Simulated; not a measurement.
## Na2HgTeO (built on the sites of a database entry of Na2HgO2): a soft mode frozen in

Aim: this structure of Na2HgTeO (built on the sites of a database entry of Na2HgO2) is to be tested for unstable modes, and one is followed downhill.

Program: an electronic-structure code. Level of theory: DFT PBEsol, scalar-relativistic, plane waves, PAW. Results are calculated unless marked as measured.

The structure was built from a prototype and need not be the compound's stable phase.

## Step 1: The structure

Symmetry: I4mm, No. 107, tetragonal system. Conventional cell: a = 4.179 Å, b = 4.179 Å, c = 15.319 Å, α = 90.00°, β = 90.00°, γ = 90.00°. Nearest to Na lie 1 O at 2.27 Å and 4 Te at 3.08 Å. Nearest to Na lie 4 O at 2.96 Å and 1 Te at 3.05 Å. Nearest to Hg lie 1 O at 1.98 Å and 1 Te at 2.56 Å. Nearest to O lie 1 Hg at 1.98 Å and 1 Na at 2.27 Å. Nearest to Te lie 1 Hg at 2.56 Å and 5 Na at 3.05 to 3.08 Å. Farther neighbours and most contacts between anions are not listed.

## Step 2: Linear response at the zone centre

The cell comes from relaxations at this level that are not shown. The zone centre is the only wavevector solved here; it holds the modes that light can see, as far as symmetry allows. No field response is asked, since the mesh shows no gap.

input.yaml reads:

```yaml
crystal:
  lattice:
    - [-2.0895084387, 2.0895084387, 7.6596616985]
    - [2.0895084387, -2.0895084387, 7.6596616985]
    - [2.0895084387, 2.0895084387, -7.6596616985]
  atoms:
    - { symbol: Na, position: [0.3026636006, 0.3026636006, 0.0] }
    - { symbol: Na, position: [0.6591120556, 0.6591120556, 0.0] }
    - { symbol: Hg, position: [0.0252014435, 0.0252014435, 0.0] }
    - { symbol: O, position: [0.1546789737, 0.1546789737, 0.0] }
    - { symbol: Te, position: [0.8583439267, 0.8583439267, 0.0] }
kpoints:
  mp_grid: { grid: [12, 12, 12] }
hamiltonian:
  xc: pbesol
scf:
  occupations: { method: methfessel_paxton, width: 0.2 }
output:
  eigenvalues: true
phonons:
  method: dfpt
```

The run is started by

```bash
$ dft run input.yaml --threads 8 --pin off --max-ram 14336MiB --backend cpu --events-out ev --progress --plain --runs-dir out
```

Numbers of over 12 decimals in the logs are rounded to 6 here.

The log of the run:

```text
zone centre: on kpoints.mp_grid the ground state, and the responses unless they are solved on pairs of k-points, stand on 280 of the mesh's 1728 k-points, reduced under 4 symmetry operations, with k and −k counted as one. Each operation leaves every solved displacement unchanged or reverses it
Engine: dft, x86_64-unknown-linux-gnu
Pseudopotentials: kind: paw
Pseudopotential: Na, paw, valence charge 9, recommended cutoff 420 eV (normal), Na.paw
Pseudopotential: Hg, paw, valence charge 20, recommended cutoff 420 eV (normal), Hg.paw
Pseudopotential: O, paw, valence charge 6, recommended cutoff 420 eV (normal), O.paw
Pseudopotential: Te, paw, valence charge 16, recommended cutoff 420 eV (normal), Te.paw
Functional definition: PBEsol
  exchange = pbesol_x
  correlation = pbesol_c
Crystal: 5 atoms, lattice volume = 133.770 Å³
Basis set: ecut = 420 eV, 2589 PW (Γ), exchange–correlation on 120×120×120 points (8 copies of the dense FFT grid, shifted against one another)
Bands: 36, of which v1, the nominal top of the filled ones, is band 30 counted from 1 (29 counted from 0)
Symmetry: 8 space group operations
k-points: 280 of 1728 (irreducible under 4 space group operations, time reversal used)
Non-local potential: Na, projectors of the file, l = 0: 3, l = 1: 2, l = 2: 1
Non-local potential: Hg, projectors of the file, l = 0: 3, l = 1: 2, l = 2: 2, l = 3: 1
Non-local potential: O, projectors of the file, l = 0: 2, l = 1: 2, l = 2: 1
Non-local potential: Te, projectors of the file, l = 0: 2, l = 1: 2, l = 2: 2, l = 3: 2
PAW form: soft (Blöchl's): semilocal exchange-correlation on the pseudo side does not see the compensation charge
PAW frozen core: Na, regenerated for the run's functional, and the local potential with it (the file was generated under x = pbe(κ = 0.804, μ = 0.219515), c = pbe(β = 0.066725))
PAW frozen core: Hg, regenerated for the run's functional, and the local potential with it (the file was generated under x = pbe(κ = 0.804, μ = 0.219515), c = pbe(β = 0.066725))
PAW frozen core: O, regenerated for the run's functional, and the local potential with it (the file was generated under x = pbe(κ = 0.804, μ = 0.219515), c = pbe(β = 0.066725))
PAW frozen core: Te, regenerated for the run's functional, and the local potential with it (the file was generated under x = pbe(κ = 0.804, μ = 0.219515), c = pbe(β = 0.066725))
PAW one-centre angular grid: Na, 110 points (default); XC on 64 Gauss nodes
PAW one-centre angular grid: Hg, 590 points (default); XC on 64 Gauss nodes
PAW one-centre angular grid: O, 110 points (default); XC on 64 Gauss nodes
PAW one-centre angular grid: Te, 590 points (default); XC on 64 Gauss nodes
Initial density: superposition of atomic densities (neutral atoms: chi_scale 0, normalization atom), corrected by the library's trained network
Initial wavefunctions: pseudopotential atomic-orbital guess
Functional: x = pbesol(κ = 0.804, μ = 0.123457), c = pbesol(β = 0.046)
SCF iter   1: F=—  HF=-24082.823074 eV  |F-HF|=—  |Δ(HF+E_count)|=         —  Δρ=1.18e-2  dr2=3.22e-1  ethr=1.77e-3  ⟨swp⟩=6.1  Hψ=41300  notcnv=0
preconditioner: auto → Resta (q_TF=auto, 2.387 Å⁻¹)  ε∞=3.7  [insulator: Δε(μ)=0.340 eV  Ē_g=9.994 eV  σ=0.200 eV  W_gap=0.88  n_scr=32 (ndim 8)  ℏωp=16.4 eV  f_vac=0.168  D(μ)=0.21/eV (n_scr^D=0)  ε∞_Penn≈3.7]
SCF iter   2: F=—  HF=-24082.785801 eV  |F-HF|=—  |Δ(HF+E_count)|=   3.73e-2  S|Δr|=    0.00e0  Δρ=9.66e-3  dr2=1.20e-1  ethr=5.37e-4  ⟨swp⟩=2.0  Hψ=16980  notcnv=0  defer=288
preconditioner: auto → none  [metal: Δε(μ)=0.078 eV  Ē_g=10.121 eV  σ=0.200 eV  W_gap=0.32  n_scr=32 (ndim 8)  ℏωp=16.4 eV  f_vac=0.166  D(μ)=0.29/eV (n_scr^D=0)]
SCF iter   3: F=—  HF=-24082.761700 eV  |F-HF|=—  |Δ(HF+E_count)|=   2.41e-2  S|Δr|=    0.00e0  Δρ=1.50e-3  dr2=5.40e-3  ethr=2.01e-4  ⟨swp⟩=2.0  Hψ=13401  notcnv=0  defer=288
SCF iter   4: F=—  HF=-24082.760779 eV  |F-HF|=—  |Δ(HF+E_count)|=   9.21e-4  S|Δr|=    0.00e0  Δρ=7.96e-4  dr2=1.34e-3  ethr=9.00e-6  ⟨swp⟩=2.0  Hψ=15092  notcnv=0  defer=106
SCF iter   5: F=—  HF=-24082.760686 eV  |F-HF|=—  |Δ(HF+E_count)|=   9.34e-5  S|Δr|=    0.00e0  Δρ=3.16e-4  dr2=1.77e-4  ethr=2.23e-6  ⟨swp⟩=2.2  Hψ=13551  notcnv=0  defer=106
SCF iter   6: F=—  HF=-24082.760707 eV  |F-HF|=—  |Δ(HF+E_count)|=   2.13e-5  S|Δr|=    0.00e0  Δρ=1.42e-4  dr2=1.73e-5  ethr=2.95e-7  ⟨swp⟩=2.0  Hψ=11397  notcnv=0  defer=106
SCF iter   7: F=—  HF=-24082.760723 eV  |F-HF|=—  |Δ(HF+E_count)|=   1.58e-5  S|Δr|=    0.00e0  Δρ=3.10e-5  dr2=1.09e-6  ethr=2.88e-8  ⟨swp⟩=2.0  Hψ=13166  notcnv=0  defer=106
SCF iter   8: F=—  HF=-24082.760819 eV  |F-HF|=—  |Δ(HF+E_count)|=   9.63e-5  S|Δr|=    0.00e0  Δρ=8.52e-6  dr2=7.13e-8  ethr=1.82e-9  ⟨swp⟩=2.0  Hψ=14542  notcnv=0  defer=110
SCF iter   9: F=—  HF=-24082.760819 eV  |F-HF|=—  |Δ(HF+E_count)|=   1.03e-7  S|Δr|=    0.00e0  Δρ=1.83e-6  dr2=5.22e-9  ethr=1.19e-10  ⟨swp⟩=2.0  Hψ=13767  notcnv=0  defer=110
SCF iter  10: F=—  HF=-24082.760819 eV  |F-HF|=—  |Δ(HF+E_count)|=  5.75e-10  S|Δr|=    0.00e0  Δρ=5.01e-7  dr2=2.16e-10  ethr=8.71e-12  ⟨swp⟩=2.0  Hψ=13435  notcnv=0  defer=110
SCF iter  11: F=—  HF=-24082.760819 eV  |F-HF|=—  |Δ(HF+E_count)|=  2.87e-10  S|Δr|=    0.00e0  Δρ=1.90e-7  dr2=4.79e-11  ethr=1.00e-12  ⟨swp⟩=2.0  Hψ=12738  notcnv=0  defer=110
SCF iter  12: F=—  HF=-24082.760819 eV  |F-HF|=—  |Δ(HF+E_count)|=  6.91e-11  S|Δr|=    0.00e0  Δρ=2.20e-7  dr2=7.14e-11  ethr=1.00e-12  ⟨swp⟩=2.0  Hψ=10536  notcnv=0  defer=110
SCF iter  13: F=-24082.760819 eV  HF=-24082.760819 eV  |F-HF|=7.28e-12  |Δ(HF+E_count)|=  1.46e-11  S|Δr|=    0.00e0  Δρ=4.78e-8  dr2=4.28e-12  ethr=1.00e-12  ⟨swp⟩=11.8  Hψ=49724  notcnv=0
SCF 1 converged in 13 iterations: F = -24082.760819 eV  dr2 = 4.28e-12
  greatest PAW one-centre occupation: 1.000 electrons in one spin orbital (limit 2), on the Hg atom at site 2 (counted from 0), in its partial waves of l = 0
DFPT response loops at Γ: preconditioner auto → none (partly filled bands, converged f_vac=0.168); β = 0.50; Broyden in place of MSR1
SCF converged after 13 iterations
Stability not checked: this state was not tested for a lower state beside it, because cold or Methfessel-Paxton smearing, or corrected tetrahedra, fill the levels in a way that the test cannot read (fill_not_monotonic; see scf.lower_state_search)
Free energy (F): -24082.760819 eV
Harris-Foulkes:  -24082.760819 eV  (|F-HF|=7.28e-12)
Internal energy: -24082.764294 eV  (E = F + TS)
E sigma→0 (E₀):  -24082.761688 eV
Entropy (-TS):   0.003475 eV (0.695 meV/atom)
Fermi energy:    5.655048 eV
--- Per-component energies (eV) ---
  E_band       = -1295.156029
  E_kinetic    = 1199.559534
  E_local      = -8137.065040  (includes V_loc(G=0)·N_el)
  E_nonlocal   = 48.218434
  E_hartree    = 3544.665592
  E_xc         = -491.668002
  E_vxc        = -558.160897  (∫ρ·V_xc dr)
  E_paw        = -15043.883309  (= ΣΔE_a)
  E_vpaw       = -937.042216  (= ΣTr[D̂ρ^β])
  E_aug_tail   = 0.003048  (compensation charges beyond the density's cutoff)
  E_ewald      = -5203.442695
  E_core_change = 0.848142  (= ΣΔE_core)
  E_smearing   = 0.003475  (= −TS)
  E_closure    = -0.000000  (closes the sum)
  Σ components = -24082.760819   (vs F -24082.760819, Δ=0.00e0)
--- Band table (eV; the first three rows and the last of 280) ---
  k-point 0: bands = [... 26 lower, 3.4374, 3.4374, 5.2644, 5.2644, 5.5495, 9.4106, 10.3011, 10.5634, ... 2 higher]
  k-point 1: bands = [... 26 lower, 3.3705, 3.4022, 4.9600, 5.0567, 5.7434, 9.7227, 10.0905, 10.3471, ... 2 higher]
  k-point 2: bands = [... 26 lower, 3.2040, 3.3056, 4.4597, 4.5854, 6.1185, 8.9642, 9.5053, 10.5496, ... 2 higher]
  k-point 279: bands = [... 26 lower, 3.3856, 3.3856, 5.3659, 5.3659, 7.2188, 7.7598, 9.3851, 10.5023, ... 2 higher]
--- Phonons (Γ-DFPT): 10 representative perturbations + reference, on 280 of 1728 k-points (Σ response iterations 36) ---
  k mesh reduced under 4 symmetry operations, with k and −k counted as one. Each operation leaves every solved displacement unchanged or reverses it
  ASR residual: 4.871e-4 → 0.000e0 eV/Å²; symmetrization residual: 5.626e-6 eV/Å²
  ASR residual per site (eV/Å²): 4.87e-4 4.11e-5 2.80e-5 2.58e-4 2.76e-5
  Γ frequencies (cm⁻¹): -130.11 -130.11 0.00 0.00 0.00 10.05 10.05 95.81 95.81 154.84 177.96 182.81 182.81 206.74 597.89
  non-analytic LO–TO correction: not included (Born effective charges unavailable; polar crystals: no LO–TO splitting at Γ)
```

Run time: 4.5 min. Hardware: 8 threads of Intel Xeon Platinum 8488C (Sapphire Rapids), shared host; peak memory 4.2 GiB.

This step gave:

| Property | Result |
| --- | --- |
| volume per atom | 26.75 Å³ |
| gap on the k-mesh | 0 eV |
| sum-rule residual before enforcement | 4.87e-4 eV/Å² |
| point group | 4mm |
| highest optical mode at the zone centre (no LO-TO term) | 597.9 cm⁻¹ |
| lowest optical zone-centre mode | -130.1 cm⁻¹ |

Patterns of degenerate modes are one choice out of their space. The modes at Γ (shares of kinetic energy by element, %) (negative means imaginary):

```csv
mode,frequency (cm⁻¹),symmetry,Na %,Hg %,O %,Te %
1,-130.1,E,52,1,47,0
2,-130.1,E,52,1,47,0
3,0.0,acoustic,12,51,4,33
4,0.0,acoustic,12,51,4,33
5,0.0,acoustic,12,51,4,33
6,10.1,E,16,25,4,55
7,10.1,E,16,25,4,55
8,95.8,E,34,23,43,0
9,95.8,E,34,23,43,0
10,154.8,A1,93,4,0,2
11,178.0,A1,85,0,0,14
12,182.8,E,87,0,1,12
13,182.8,E,87,0,1,12
14,206.7,A1,9,38,2,51
15,597.9,A1,0,6,94,0
```

Displacements in mode 1 (-130.1 cm⁻¹), the largest set to 1:
```
Na1  0.02  0.00  0.00
Na2  0.87  0.00  0.00
Hg3 -0.04  0.00  0.00
O4  -1.00  0.00  0.00
Te5  0.03  0.00  0.00
```

Displacements in mode 12 (182.8 cm⁻¹), the largest set to 1:
```
Na1  1.00 -0.06  0.00
Na2 -0.12  0.01  0.00
Hg3  0.01  0.00  0.00
O4  -0.15  0.01  0.00
Te5 -0.16  0.01  0.00
```

Before it was imposed, the acoustic sum rule was missed by 4.9e-4 eV/Å². Small misses are needed for a sound result but don't prove that mesh and cutoff are converged. The lowest optical mode is imaginary, 130.1i cm⁻¹, so the energy falls along it.

## Step 3: The mode frozen in, largest atomic shift 0 Å

The mode followed lies at Γ with frequency 130.1i cm⁻¹ and is 2-fold degenerate, the softest among the wavevectors solved. At small amplitude the distorted cell has space group no. 8 by a symmetry search on the positions. The undistorted cell that holds it gives the zero of energy on the same k mesh.

Edit input.yaml of step 2 so:

```diff
@@ -18,4 +18,4 @@
 output:
+  forces: true
+  stress: true
   eigenvalues: true
-phonons:
-  method: dfpt
```

The log of the run:

```text
[...]
k-point 0: bands = [... 26 lower, 3.4374, 3.4374, 5.2643, 5.2643, 5.5495, 9.4108, 10.3011, 10.5634, ... 2 higher]
  k-point 1: bands = [... 26 lower, 3.3705, 3.4022, 4.9599, 5.0566, 5.7434, 9.7227, 10.0905, 10.3471, ... 2 higher]
  k-point 2: bands = [... 26 lower, 3.2039, 3.3055, 4.4597, 4.5854, 6.1184, 8.9641, 9.5053, 10.5496, ... 2 higher]
  k-point 162: bands = [... 26 lower, 3.3856, 3.3856, 5.3658, 5.3658, 7.2187, 7.7599, 9.3852, 10.5024, ... 2 higher]
[key lines of the parts left out:]
SCF converged after 8 iterations
Free energy (F): -24082.760819 eV
Fermi energy:    5.654978 eV
P = ⅓ Tr σ = -0.0001 GPa (-0.001 kbar)
```

The job ended after 5.8 s (8 threads; peak memory 0.94 GiB).

Numbers from this step:

- pressure: -6.90e-5 GPa
- energy from the undistorted cell: 0 meV/atom

The run ends at a pressure of 0.00 GPa, with forces up to 5.5e-4 eV/Å.

## Step 4: The mode frozen in, largest atomic shift 0.32 Å

The atoms are moved along the unstable eigenvector, the largest shift by 0.32 Å, with the cell fixed.

input.yaml, the sections that differ from step 3:

```yaml
crystal:
  lattice:
    - [-2.0895084387, 2.0895084387, 7.6596616985]
    - [2.0895084387, -2.0895084387, 7.6596616985]
    - [2.0895084387, 2.0895084387, -7.6596616985]
  atoms:
    - { symbol: Na, position: [0.303859095, 0.303859095, 0.0023909888] }
    - { symbol: Na, position: [0.706254266, 0.706254266, 0.0942844208] }
    - { symbol: Hg, position: [0.023036626, 0.023036626, -0.004329635] }
    - { symbol: O, position: [0.1005336623, 0.1005336623, -0.1082906227] }
    - { symbol: Te, position: [0.8598270241, 0.8598270241, 0.0029661948] }
# kpoints, hamiltonian, scf, output: as in step 3
```

The log of the run:

```text
[...]
Crystal: 5 atoms, lattice volume = 133.770 Å³
Basis set: ecut = 420 eV, 2589 PW (Γ), FFT grids on a1+a3, a2+a3, a3, exchange–correlation on 60×60×120 points (8 copies of the dense FFT grid, shifted against one another)
Bands: 36, of which v1, the nominal top of the filled ones, is band 30 counted from 1 (29 counted from 0)
Symmetry: 2 space group operations
[...]
k-point 0: bands = [... 26 lower, 3.3855, 3.4462, 5.2016, 5.2317, 5.5294, 9.3734, 10.2077, 10.5039, ... 2 higher]
  k-point 1: bands = [... 26 lower, 3.3267, 3.4120, 4.9159, 5.0241, 5.6999, 9.6646, 10.0882, 10.2835, ... 2 higher]
  k-point 2: bands = [... 26 lower, 3.1812, 3.3178, 4.4185, 4.5529, 6.0598, 8.9879, 9.4849, 10.5095, ... 2 higher]
  k-point 475: bands = [... 26 lower, 3.3409, 3.3992, 5.3076, 5.3198, 7.1380, 7.7822, 9.3628, 10.4881, ... 2 higher]
[key lines of the parts left out:]
SCF converged after 8 iterations
Free energy (F): -24082.823249 eV
Fermi energy:    5.615941 eV
P = ⅓ Tr σ = 0.1079 GPa (1.079 kbar)
```

Run time: 16 s. Hardware: 8 threads; peak memory 1.8 GiB.

This step gave:

| Property | Result |
| --- | --- |
| pressure | 0.1079 GPa |
| energy from the undistorted cell | -12.49 meV/atom |

The energy, extrapolated to zero smearing, is -12.49 meV/atom against the undistorted cell.

The run ends at a pressure of 0.11 GPa, with forces up to 0.37 eV/Å.

## Step 5: Energy along the mode, all amplitudes (two of the runs are shown above)

An imaginary frequency means negative curvature, so the energy should fall and then rise again as anharmonic terms take over.

Numbers from this step:

```
depth at the lowest point sampled  : 12.49 meV/atom
largest atomic shift at that point : 0.32 Å
```

The energy from the parent by largest shift of an atom, one sign:

```csv
"largest shift of an atom, one sign (Å)",energy from the parent (meV/atom)
0.000,0
0.040,-0.335
0.080,-1.32
0.140,-3.85
0.220,-8.36
0.320,-12.5
0.450,0.453
0.600,110
```

Displacement at unit largest shift by atom:

```csv
atom,x (Å),y (Å),z (Å),size
Na1,0.016,0.016,0.000,0.023
Na2,0.616,0.616,0.000,0.871
Hg3,-0.028,-0.028,0.000,0.040
O4,-0.707,-0.707,0.000,1.000
Te5,0.019,0.019,0.000,0.027
```

The lowest of the steps tried is at 0.32 Å, 12.5 meV/atom below the parent; the bottom of the well need not coincide with a step.

[end of part 1 of 3]

[Logs are printed without paths, hosts, clocks, repeated set-up lines and the standing remarks that a program may print on its own settings, such as how far it seeks lower states.]

[Hosts, paths, dates, database ids (printed as entryN), source tags and the programs' standing remarks are cut or masked in the printed files.]
